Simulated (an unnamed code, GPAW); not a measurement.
**Screening of a field by OH/Ti(0001)**

Aim: the dipole that a field along the normal induces in OH/Ti(0001).

Calculated with GPAW 26.7.0 and the unnamed code; unnamed-code plane waves; slab in vacuum with a dipole correction, relaxation, in the first sound run; inputs show where later runs differ.

## 1. The structure

The cell holds 20 atoms: 16 Ti, 2 O and 2 H. Its edges and angles: a = 5.900 Å, b = 5.900 Å, c = 25.492 Å, α = 90.0°, β = 90.0°, γ = 60.0°. Vacuum lies along c.

## 2. Relaxing the atoms

The atoms are relaxed first, since the surface dipole, and with it the work function, follows the positions of the outer layers. The lowest 8 atoms are held at bulk positions and keep their forces.

Contents of input.yaml:

```yaml
crystal:
  lattice:
    - [5.9, 0.0, 0.0]
    - [2.95, 5.1095498823, 0.0]
    - [0.0, 0.0, 25.492418989]
  atoms:
    - { symbol: Ti, position: [0.3333333334, 0.3333333334, 0.3138187868] }
    - { symbol: Ti, position: [0.0, 0.0, 0.4057010049] }
    - { symbol: Ti, position: [0.3333333334, 0.3333333334, 0.4975832229] }
    - { symbol: Ti, position: [0.0, 0.0, 0.5894654409] }
    - { symbol: Ti, position: [0.3333333334, 0.8333333333, 0.3138187868] }
    - { symbol: Ti, position: [0.0, 0.5, 0.4057010049] }
    - { symbol: Ti, position: [0.3333333334, 0.8333333333, 0.4975832229] }
    - { symbol: Ti, position: [0.0, 0.5, 0.5894654409] }
    - { symbol: Ti, position: [0.8333333334, 0.3333333334, 0.3138187868] }
    - { symbol: Ti, position: [0.5, 0.0, 0.4057010049] }
    - { symbol: Ti, position: [0.8333333334, 0.3333333334, 0.4975832229] }
    - { symbol: Ti, position: [0.5, 0.0, 0.5894654409] }
    - { symbol: Ti, position: [0.8333333334, 0.8333333333, 0.3138187868] }
    - { symbol: Ti, position: [0.5, 0.5, 0.4057010049] }
    - { symbol: Ti, position: [0.8333333334, 0.8333333333, 0.4975832229] }
    - { symbol: Ti, position: [0.5, 0.5, 0.5894654409] }
    - { symbol: O, position: [0.3333333333, 0.3333333333, 0.6477384118] }
    - { symbol: O, position: [0.8333333333, 0.3333333333, 0.6477384118] }
    - { symbol: H, position: [0.3333333333, 0.3333333333, 0.6861812132] }
    - { symbol: H, position: [0.8333333333, 0.3333333333, 0.6861812132] }
kpoints:
  mp_grid: { grid: [6, 6, 1] }
hamiltonian:
  xc: pbe
scf:
  occupations: { method: fermi_dirac, width: 0.1 }
efield:
  axis: 3
  dipole_correction: true
  ramp_width: 0.05
relax:
  f_tol: 0.02
  max_steps: 60
  constraints: [{ sites: [0, 1, 4, 5, 8, 9, 12, 13] }]
output:
  write_potential: true
  write_density: true
  volumetric_format: npy
```

Launch:

```
dft run input.yaml --threads 4 --pin off --max-ram 8192MiB --backend cpu --events-out ev --progress --plain --runs-dir out
```

Numbers of over 12 decimals in the logs are rounded to 6 here.

Log:

```text
Engine: dft, aarch64-unknown-linux-gnu
Pseudopotentials: kind: paw
Pseudopotential: Ti, paw, valence charge 12, recommended cutoff 420 eV (normal), Ti.paw
Pseudopotential: O, paw, valence charge 6, recommended cutoff 420 eV (normal), O.paw
Pseudopotential: H, paw, valence charge 1, recommended cutoff 420 eV (normal), H.paw
Functional definition: PBE
  parameter kappa = 0.804
  parameter beta = 0.066725
  exchange = pbe_x(kappa = kappa, mu = beta*pi^2/3)
  correlation = pbe_c(beta = beta)
Crystal: 20 atoms, lattice volume = 768.503 Å³
Basis set: ecut = 420 eV, 14893 PW (Γ), exchange–correlation on 80×80×360 points (8 copies of the dense FFT grid, shifted against one another)
Bands: 124, of which v1, the nominal top of the filled ones, is band 103 counted from 1 (102 counted from 0)
Symmetry: 4 space group operations
Space group: Pm (ITA 6), of the structure as read, at distance tolerance 9.2e-5 Å
k-points: 13 of 36 (time reversal used)
Non-local potential: Ti, projectors of the file, l = 0: 3, l = 1: 2, l = 2: 3, l = 3: 1
Non-local potential: O, projectors of the file, l = 0: 2, l = 1: 2, l = 2: 1
Non-local potential: H, projectors of the file, l = 0: 2, l = 1: 1
PAW form: soft (Blöchl's): semilocal exchange-correlation on the pseudo side does not see the compensation charge
PAW one-centre angular grid: Ti, 590 points (default); XC on 64 Gauss nodes
PAW one-centre angular grid: O, 110 points (default); XC on 64 Gauss nodes
PAW one-centre angular grid: H, 110 points (default); XC on 64 Gauss nodes
Initial density: superposition of atomic densities (neutral atoms: chi_scale 0, normalization atom), corrected by the library's trained network
Initial wavefunctions: pseudopotential atomic-orbital guess
Functional: x = pbe(κ = 0.804, μ = 0.219515), c = pbe(β = 0.066725)
SCF iter   1: F=—  HF=-41157.990814 eV  |F-HF|=—  |Δ(HF+E_count)|=         —  Δρ=5.97e-3  dr2=1.05e0  ethr=1.77e-3  p=0.303 e·Å  D=7.13e-2 V/Å  ΔV_dip=-1.82 eV  dr2_dipole=2.32e-1  V_vac-E_F(+/−)=2.27/4.09 eV  ⟨swp⟩=9.5  Hψ=7543  notcnv=0
efield: sawtooth ramp at fractional position 0.9750 (placed from the atoms, in the widest stretch of the axis that holds none; the zero of the levels goes with the place), width 0.0500; the density the first Hamiltonian is built on has a dipole p = 0.303 e·Å; the dipole correction subtracts the counter field D = 7.13e-2 V/Å, which shifts the + side's vacuum level by -1.82 eV against the − side's; the planar-averaged density in the ramp window peaks in size at 9.2e-5 e/Å³
preconditioner: auto → LDOS  [metal: Δε(μ)=0.020 eV  Ē_g=2.908 eV  σ=0.100 eV  W_gap=0.05  n_scr=136 (ndim 8)  ℏωp=11.5 eV  f_vac=0.541  D(μ)=31.44/eV (n_scr^D=268)  β→1.0]
SCF iter   2: F=—  HF=-41157.966215 eV  |F-HF|=—  |Δ(HF+E_count)|=   2.46e-2  Δρ=2.36e-3  dr2=5.80e-2  ethr=5.10e-4  p=0.357 e·Å  D=8.40e-2 V/Å  ΔV_dip=-2.14 eV  dr2_dipole=1.08e-3  V_vac-E_F(+/−)=2.22/4.36 eV  ⟨swp⟩=2.0  Hψ=2188  notcnv=0
SCF iter   3: F=—  HF=-41157.968288 eV  |F-HF|=—  |Δ(HF+E_count)|=   2.07e-3  Δρ=9.23e-4  dr2=1.46e-2  ethr=2.82e-5  p=0.364 e·Å  D=8.58e-2 V/Å  ΔV_dip=-2.19 eV  dr2_dipole=1.30e-3  V_vac-E_F(+/−)=2.18/4.37 eV  ⟨swp⟩=2.4  Hψ=3150  notcnv=0
SCF iter   4: F=—  HF=-41157.967668 eV  |F-HF|=—  |Δ(HF+E_count)|=   6.20e-4  Δρ=3.05e-4  dr2=3.11e-3  ethr=7.06e-6  p=0.370 e·Å  D=8.72e-2 V/Å  ΔV_dip=-2.22 eV  dr2_dipole=7.27e-4  V_vac-E_F(+/−)=2.16/4.39 eV  ⟨swp⟩=2.2  Hψ=2118  notcnv=0
SCF iter   5: F=—  HF=-41157.967984 eV  |F-HF|=—  |Δ(HF+E_count)|=   3.16e-4  Δρ=9.38e-5  dr2=1.73e-4  ethr=1.51e-6  p=0.373 e·Å  D=8.79e-2 V/Å  ΔV_dip=-2.24 eV  dr2_dipole=4.44e-5  V_vac-E_F(+/−)=2.16/4.40 eV  ⟨swp⟩=2.2  Hψ=2212  notcnv=0
SCF iter   6: F=—  HF=-41157.968015 eV  |F-HF|=—  |Δ(HF+E_count)|=   3.02e-5  Δρ=3.97e-5  dr2=2.60e-5  ethr=8.41e-8  p=0.374 e·Å  D=8.81e-2 V/Å  ΔV_dip=-2.25 eV  dr2_dipole=8.52e-6  V_vac-E_F(+/−)=2.16/4.40 eV  ⟨swp⟩=3.1  Hψ=2437  notcnv=0
SCF iter   7: F=-41157.968019 eV  HF=-41157.968020 eV  |F-HF|=8.37e-7  |Δ(HF+E_count)|=   5.58e-6  Δρ=1.54e-5  dr2=2.67e-6  ethr=4.85e-9  p=0.374 e·Å  D=8.80e-2 V/Å  ΔV_dip=-2.24 eV  dr2_dipole=6.26e-7  V_vac-E_F(+/−)=2.16/4.40 eV  ⟨swp⟩=16.4  Hψ=18195  notcnv=0
SCF 1 converged in 7 iterations: F = -41157.968019 eV  dr2 = 2.67e-6
  Residual-converged pass: ⟨swp⟩=1.5  Hψ=1670  notcnv=0  max |occ|·‖R‖ = 7.1e-9 eV (tolerance 1.0e-8 eV)  dr2=2.67e-6  dr2_onsite=8.28e-8  max |Δocc| = 5.3e-11
  greatest PAW one-centre occupation: 0.999 electrons in one spin orbital (limit 2), on the Ti atom at site 14 (counted from 0), in its partial waves of l = 0
relax step   1: F+E_penalty+E_count = -41157.96801926 eV  Δ(F+E_penalty+E_count) = +0.000e0 eV  max|allowed force component| = 1.253e0 eV/Å  Δτ_max = 0.0000 Å  (7 SCF iters, dr2 threshold 1.00e-5 eV, accepted)
Initial density: handed on by an earlier stage of this run
Initial wavefunctions: those handed on with the density
SCF iter   1: F=—  HF=-41158.977421 eV  |F-HF|=—  |Δ(HF+E_count)|=         —  Δρ=1.76e-2  dr2=1.38e1  ethr=3.10e-3  p=0.374 e·Å  D=8.80e-2 V/Å  ΔV_dip=-2.24 eV  dr2_dipole=2.51e0  V_vac-E_F(+/−)=2.16/4.41 eV  ⟨swp⟩=4.5  Hψ=3875  notcnv=0
efield: sawtooth ramp at fractional position 0.9750 (handed on by an earlier solve), width 0.0500; the density the first Hamiltonian is built on has a dipole p = 0.374 e·Å; the dipole correction subtracts the counter field D = 8.80e-2 V/Å, which shifts the + side's vacuum level by -2.24 eV against the − side's; the planar-averaged density in the ramp window peaks in size at 5.2e-6 e/Å³
preconditioner: auto → LDOS  [metal: Δε(μ)=0.004 eV  Ē_g=3.008 eV  σ=0.100 eV  W_gap=0.01  n_scr=136 (ndim 8)  ℏωp=11.5 eV  f_vac=0.546  D(μ)=28.13/eV (n_scr^D=242)  β→1.0]
SCF iter   2: F=—  HF=-41158.663013 eV  |F-HF|=—  |Δ(HF+E_count)|=   3.14e-1  Δρ=6.39e-3  dr2=7.13e-1  ethr=3.10e-3  p=0.446 e·Å  D=1.05e-1 V/Å  ΔV_dip=-2.68 eV  dr2_dipole=1.49e-1  V_vac-E_F(+/−)=1.74/4.42 eV  ⟨swp⟩=3.2  Hψ=2661  notcnv=0
SCF iter   3: F=—  HF=-41158.593693 eV  |F-HF|=—  |Δ(HF+E_count)|=   6.93e-2  Δρ=3.80e-3  dr2=1.68e-1  ethr=3.46e-4  p=0.388 e·Å  D=9.15e-2 V/Å  ΔV_dip=-2.33 eV  dr2_dipole=1.26e-3  V_vac-E_F(+/−)=2.09/4.42 eV  ⟨swp⟩=3.6  Hψ=3373  notcnv=0
SCF iter   4: F=—  HF=-41158.558615 eV  |F-HF|=—  |Δ(HF+E_count)|=   3.51e-2  Δρ=6.82e-4  dr2=1.37e-2  ethr=8.16e-5  p=0.380 e·Å  D=8.96e-2 V/Å  ΔV_dip=-2.28 eV  dr2_dipole=2.11e-3  V_vac-E_F(+/−)=2.13/4.42 eV  ⟨swp⟩=2.0  Hψ=2425  notcnv=0
[...]
SCF 3 converged in 7 iterations: F = -41158.662326 eV  dr2 = 3.51e-6
relax step   3: F+E_penalty+E_count = -41158.66232574 eV  Δ(F+E_penalty+E_count) = -1.045e-1 eV  max|allowed force component| = 1.150e-1 eV/Å  Δτ_max = 0.1464 Å  (7 SCF iters, dr2 threshold 1.87e-5 eV, accepted)
[...]
relax step   4: F+E_penalty+E_count = -41158.67287925 eV  Δ(F+E_penalty+E_count) = -1.055e-2 eV  max|allowed force component| = 8.594e-2 eV/Å  Δτ_max = 0.0697 Å  (6 SCF iters, dr2 threshold 8.27e-7 eV, accepted)
[...]
relax step   5: F+E_penalty+E_count = -41158.67598774 eV  Δ(F+E_penalty+E_count) = -3.108e-3 eV  max|allowed force component| = 6.732e-2 eV/Å  Δτ_max = 0.0455 Å  (6 SCF iters, dr2 threshold 4.62e-7 eV, accepted)
[...]
relax step   6: F+E_penalty+E_count = -41158.67634473 eV  Δ(F+E_penalty+E_count) = -3.570e-4 eV  max|allowed force component| = 8.201e-3 eV/Å  Δτ_max = 0.0178 Å  (4 SCF iters, dr2 threshold 2.53e-6 eV, accepted)
iter 1 solved again at ethr=7.43e-10 eV; its pass at ethr=3.10e-3 eV (dr2=1.53e-6 eV) is discarded
SCF iter   1: F=—  HF=-41158.676281 eV  |F-HF|=—  |Δ(HF+E_count)|=         —  Δρ=1.34e-5  dr2=1.53e-6  ethr=7.43e-10  p=0.363 e·Å  D=8.55e-2 V/Å  ΔV_dip=-2.18 eV  dr2_dipole=5.70e-9  V_vac-E_F(+/−)=2.24/4.42 eV  ⟨swp⟩=1.0  Hψ=3822  notcnv=0
efield: sawtooth ramp at fractional position 0.9750 (handed on by an earlier solve), width 0.0500; the density the first Hamiltonian is built on has a dipole p = 0.363 e·Å; the dipole correction subtracts the counter field D = 8.55e-2 V/Å, which shifts the + side's vacuum level by -2.18 eV against the − side's; the planar-averaged density in the ramp window peaks in size at 7.0e-6 e/Å³
preconditioner: auto → LDOS  [metal: Δε(μ)=0.012 eV  Ē_g=3.066 eV  σ=0.100 eV  W_gap=0.03  n_scr=136 (ndim 8)  ℏωp=11.5 eV  f_vac=0.545  D(μ)=28.45/eV (n_scr^D=242)  β→1.0]
SCF iter   2: F=—  HF=-41158.676346 eV  |F-HF|=—  |Δ(HF+E_count)|=   6.50e-5  Δρ=9.95e-6  dr2=8.99e-7  ethr=7.43e-10  p=0.363 e·Å  D=8.55e-2 V/Å  ΔV_dip=-2.18 eV  dr2_dipole=6.85e-9  V_vac-E_F(+/−)=2.24/4.42 eV  ⟨swp⟩=3.0  Hψ=3077  notcnv=0
SCF iter   3: F=-41158.676345 eV  HF=-41158.676345 eV  |F-HF|=1.19e-8  |Δ(HF+E_count)|=   1.25e-7  Δρ=2.55e-6  dr2=9.02e-8  ethr=4.85e-11  p=0.363 e·Å  D=8.55e-2 V/Å  ΔV_dip=-2.18 eV  dr2_dipole=3.16e-10  V_vac-E_F(+/−)=2.24/4.42 eV  ⟨swp⟩=10.8  Hψ=12769  notcnv=0
SCF 7 converged in 3 iterations: F = -41158.676345 eV  dr2 = 9.02e-8
relax step   7: F+E_penalty+E_count = -41158.67634546 eV  Δ(F+E_penalty+E_count) = -7.255e-7 eV  max|allowed force component| = 8.514e-3 eV/Å  Δτ_max = 0.0000 Å  (3 SCF iters, accepted)
NSCF: frozen V_eff on 13 k-points
the band table was solved once a step of the walk had ended and its energy, with any forces and stress, was formed, with the checks that follow a solve (6911 applications of the Hamiltonian). They found nothing against the state; the energy, forces and stress were not computed again (output.eigenvalues in the input reference)
WARN: The output density's exchange-correlation potential varies sharply where the density is thin. Do not read a vacuum level from v_tot or v_xc, or from such a field of the output density. On a cell that repeats whose density bears no net charge and no dipole along the vacuum's axis use v_es (v_loc + v_h of the components); under efield.dipole_correction with no amplitude use v_es + v_field, which holds any externa [...]
SCF converged after 3 iterations
Free energy (F): -41158.676345 eV
Harris-Foulkes:  -41158.676345 eV  (|F-HF|=1.19e-8)
Internal energy: -41157.746534 eV  (E = F + TS)
E sigma→0 (E₀):  -41158.211440 eV
Entropy (-TS):   -0.929811 eV (-46.491 meV/atom)
Fermi energy:    3.168563 eV
Dipole field:    D = 0.085535 V/Å  (p = 0.363270 e·Å, saw-weighted, corrected)
Work function:   Φ+ = 2.2380 eV   Φ− = 4.4185 eV
Levels:          The Fermi level and band energies are counted from a zero that moves with the ramp; work functions are not
--- Per-component energies (eV) ---
  E_band       = -4605.359825
  E_kinetic    = 4723.675417
  E_local      = -219703.842689  (includes V_loc(G=0)·N_el)
  E_nonlocal   = 234.232094
  E_hartree    = 107541.176346
  E_xc         = -1715.031687
  E_vxc        = -2148.982362  (∫ρ·V_xc dr)
  E_paw        = -17080.117635  (= ΣΔE_a)
  E_vpaw       = -2808.708599  (= ΣTr[D̂ρ^β])
  E_aug_tail   = 0.004450  (compensation charges beyond the density's cutoff)
  E_efield     = 0.015536  (sawtooth field / dipole correction)
  E_vefield    = 15.923892  (∫n·V_field dr)
  E_ewald      = 84842.141633
  E_smearing   = -0.929811  (= −TS)
  E_closure    = 0.000000  (closes the sum)
  Σ components = -41158.676345   (vs F -41158.676345, Δ=0.00e0)
--- Forces (eV/Å), atoms counted from 1 ---
  atom   1  Ti    -0.00000000    -0.02304870     0.60225195
  atom   2  Ti     0.00000000     0.06232168    -0.68434480
  atom   3  Ti    -0.00000000    -0.00246429    -0.00061518
  atom   4  Ti     0.00000000    -0.00130451    -0.00470113
  atom   5  Ti    -0.00000000     0.02194753     0.57743121
  atom   6  Ti    -0.00000000    -0.05777635    -0.49449013
  atom   7  Ti    -0.00000000     0.00104080    -0.00196440
  atom   8  Ti     0.00000000    -0.00557755     0.00456559
  atom   9  Ti    -0.00000000    -0.02304870     0.60225195
  atom  10  Ti     0.00000000     0.06232168    -0.68434480
  atom  11  Ti    -0.00000000    -0.00246429    -0.00061518
  atom  12  Ti     0.00000000    -0.00130451    -0.00470113
  atom  13  Ti    -0.00000000     0.02194753     0.57743121
  atom  14  Ti    -0.00000000    -0.05777635    -0.49449013
  atom  15  Ti    -0.00000000     0.00104080    -0.00196440
  atom  16  Ti     0.00000000    -0.00557755     0.00456559
  atom  17  O      0.00000000     0.00851445     0.00747588
  atom  18  O      0.00000000     0.00851445     0.00747588
  atom  19  H      0.00000000    -0.00356259    -0.00563419
  atom  20  H      0.00000000    -0.00356259    -0.00563419
  max |Σ_I F_I| component: 1.81e-4 eV/Å
--- Band table (eV; the first three rows and the last of 13) ---
  k-point 0: bands = [... 99 lower, 3.3256, 3.3899, 3.4010, 3.5753, 3.6257, 3.6613, 3.7809, 3.8264, ... 17 higher]
  k-point 1: bands = [... 99 lower, 3.2881, 3.3186, 3.3326, 3.3919, 3.5120, 3.5998, 3.6539, 3.6655, ... 17 higher]
  k-point 2: bands = [... 99 lower, 2.9987, 3.1186, 3.1436, 3.1944, 3.2070, 3.2902, 3.3369, 3.3470, ... 17 higher]
  k-point 12: bands = [... 99 lower, 2.8178, 2.8286, 2.9703, 3.0421, 3.0846, 3.1196, 3.1475, 3.2570, ... 17 higher]
--- Relaxed structure (7 steps of the walk, 7 accepted, 0 SCFs on fresh bases) ---
  F+E_penalty+E_count = -41158.67634546 eV   max|allowed force component| = 8.514e-3 eV/Å
  atoms:
    - { symbol: Ti, position: [0.333333, 0.3333333334, 0.313819] }
    - { symbol: Ti, position: [9.714451464823883e-18, 0.0, 0.4057010049] }
    - { symbol: Ti, position: [0.328890, 0.342220, 0.501189] }
    - { symbol: Ti, position: [0.00177131, -0.00354263, 0.583818] }
    - { symbol: Ti, position: [0.333333, 0.8333333333, 0.313819] }
    - { symbol: Ti, position: [0.0, 0.5, 0.4057010049] }
    - { symbol: Ti, position: [0.335506, 0.828988, 0.498008] }
    - { symbol: Ti, position: [-0.00720262, 0.514405, 0.591235] }
    - { symbol: Ti, position: [0.8333333333, 0.3333333334, 0.313819] }
    - { symbol: Ti, position: [0.5, 0.0, 0.4057010049] }
    - { symbol: Ti, position: [0.828890, 0.342220, 0.501189] }
    - { symbol: Ti, position: [0.501771, -0.00354263, 0.583818] }
    - { symbol: Ti, position: [0.833333, 0.8333333333, 0.313819] }
    - { symbol: Ti, position: [0.500000, 0.5, 0.4057010049] }
    - { symbol: Ti, position: [0.835506, 0.828988, 0.498008] }
    - { symbol: Ti, position: [0.492797, 0.514405, 0.591235] }
    - { symbol: O, position: [0.347833, 0.304335, 0.636923] }
    - { symbol: O, position: [0.847833, 0.304335, 0.636923] }
    - { symbol: H, position: [0.361564, 0.276872, 0.674700] }
    - { symbol: H, position: [0.861564, 0.276872, 0.674700] }
```

Elapsed: 6.8 min, on 4 threads of Arm Neoverse N1, shared host; peak memory 2.4 GiB; 27 min of CPU time.

This run has no spin polarisation, although Ti can carry a moment.

Relaxation path:

```
step  energy less that of the first step (eV)  largest force component (eV/Å)
   1                                   0.0000                          1.2532
   2                                  -0.5898                          0.5466
   3                                  -0.6943                          0.1150
   4                                  -0.7049                          0.0859
   5                                  -0.7080                          0.0673
   6                                  -0.7083                          0.0082
   7                                  -0.7083                          0.0085
```

The run keeps the 4 symmetry operations that it works with, so distortions that break them were not tested.

The atoms that moved most (Å):

```
atom     dx      dy      dz  length
 H19  0.000  -0.288  -0.293   0.411
 H20  0.000  -0.288  -0.293   0.411
 O17  0.000  -0.148  -0.276   0.313
 O18  0.000  -0.148  -0.276   0.313
 Ti4  0.000  -0.018  -0.144   0.145
Ti12  0.000  -0.018  -0.144   0.145
Ti11  0.000   0.045   0.092   0.103
 Ti3  0.000   0.045   0.092   0.103
```

Final coordinates:

```cif
data_structure
_symmetry_space_group_name_H-M 'P 1'
_symmetry_Int_Tables_number 1
_cell_length_a 5.9000
_cell_length_b 5.9000
_cell_length_c 25.4924
_cell_angle_alpha 90.000
_cell_angle_beta 90.000
_cell_angle_gamma 60.000
_cell_volume 768.50
loop_
_atom_site_label
_atom_site_type_symbol
_atom_site_fract_x
_atom_site_fract_y
_atom_site_fract_z
_atom_site_occupancy
Ti1 Ti 0.33333 0.33333 0.31382 1
Ti2 Ti 0.00000 0.00000 0.40570 1
Ti3 Ti 0.32889 0.34222 0.50119 1
Ti4 Ti 0.00177 0.99646 0.58382 1
Ti5 Ti 0.33333 0.83333 0.31382 1
Ti6 Ti 0.00000 0.50000 0.40570 1
Ti7 Ti 0.33551 0.82899 0.49801 1
Ti8 Ti 0.99280 0.51441 0.59123 1
Ti9 Ti 0.83333 0.33333 0.31382 1
Ti10 Ti 0.50000 0.00000 0.40570 1
Ti11 Ti 0.82889 0.34222 0.50119 1
Ti12 Ti 0.50177 0.99646 0.58382 1
Ti13 Ti 0.83333 0.83333 0.31382 1
Ti14 Ti 0.50000 0.50000 0.40570 1
Ti15 Ti 0.83551 0.82899 0.49801 1
Ti16 Ti 0.49280 0.51441 0.59123 1
O17 O 0.34783 0.30433 0.63692 1
O18 O 0.84783 0.30433 0.63692 1
H19 H 0.36156 0.27687 0.67470 1
H20 H 0.86156 0.27687 0.67470 1
```

Numbers from this step:

```yaml
free_energy: -41158.6763 eV
smearing_term_ts: 0.9298 eV
symmetry_operations: 4
upper_work_function: 2.238 eV
lower_work_function: 4.419 eV
dipole_along_the_normal: 0.3633 e·Å
dipole_field: 0.08554 V/Å
vacuum_level_above: 5.407 eV
vacuum_level_below: 7.587 eV
```

The electrostatic potential energy of an electron (with the applied field's), less the Fermi level, planar mean oscillates, so the rows of the table below give means over windows of 2.41 Å about each position, cut where the curve ends. Its maxima inside the range that stand out by 2 % of the span (Å: eV): 1.3: 4.42, 9.2: -0.191, 11.5: -0.186, 13.9: -0.915, 17.0: 0.919. Its minima: 7.9: -12.8, 10.3: -12.6, 12.7: -12.5, 15.0: -12.9, 17.1: 0.564.

Table of electrostatic potential energy of an electron (with the applied field's), less the Fermi level, planar mean by z; means over each step:

```
z (Å)  electrostatic potential energy of an electron (with the applied field's), less the Fermi level, planar mean (eV)
 1.21                                                                                                              4.27
 3.62                                                                                                              4.41
 6.03                                                                                                              2.73
 8.44                                                                                                             -6.66
10.85                                                                                                             -6.47
13.26                                                                                                             -6.97
15.67                                                                                                             -6.83
18.08                                                                                                              1.69
20.48                                                                                                              2.23
22.90                                                                                                              2.24
25.30                                                                                                              2.41
```

(Continued in part 2 of 3.)

[Logs are printed without paths, hosts, clocks, repeated set-up lines and the standing remarks that a program may print on its own settings, such as how far it seeks lower states.]

[Hosts, paths, dates, database ids (printed as entryN), source tags and the programs' standing remarks are cut or masked in the printed files.]
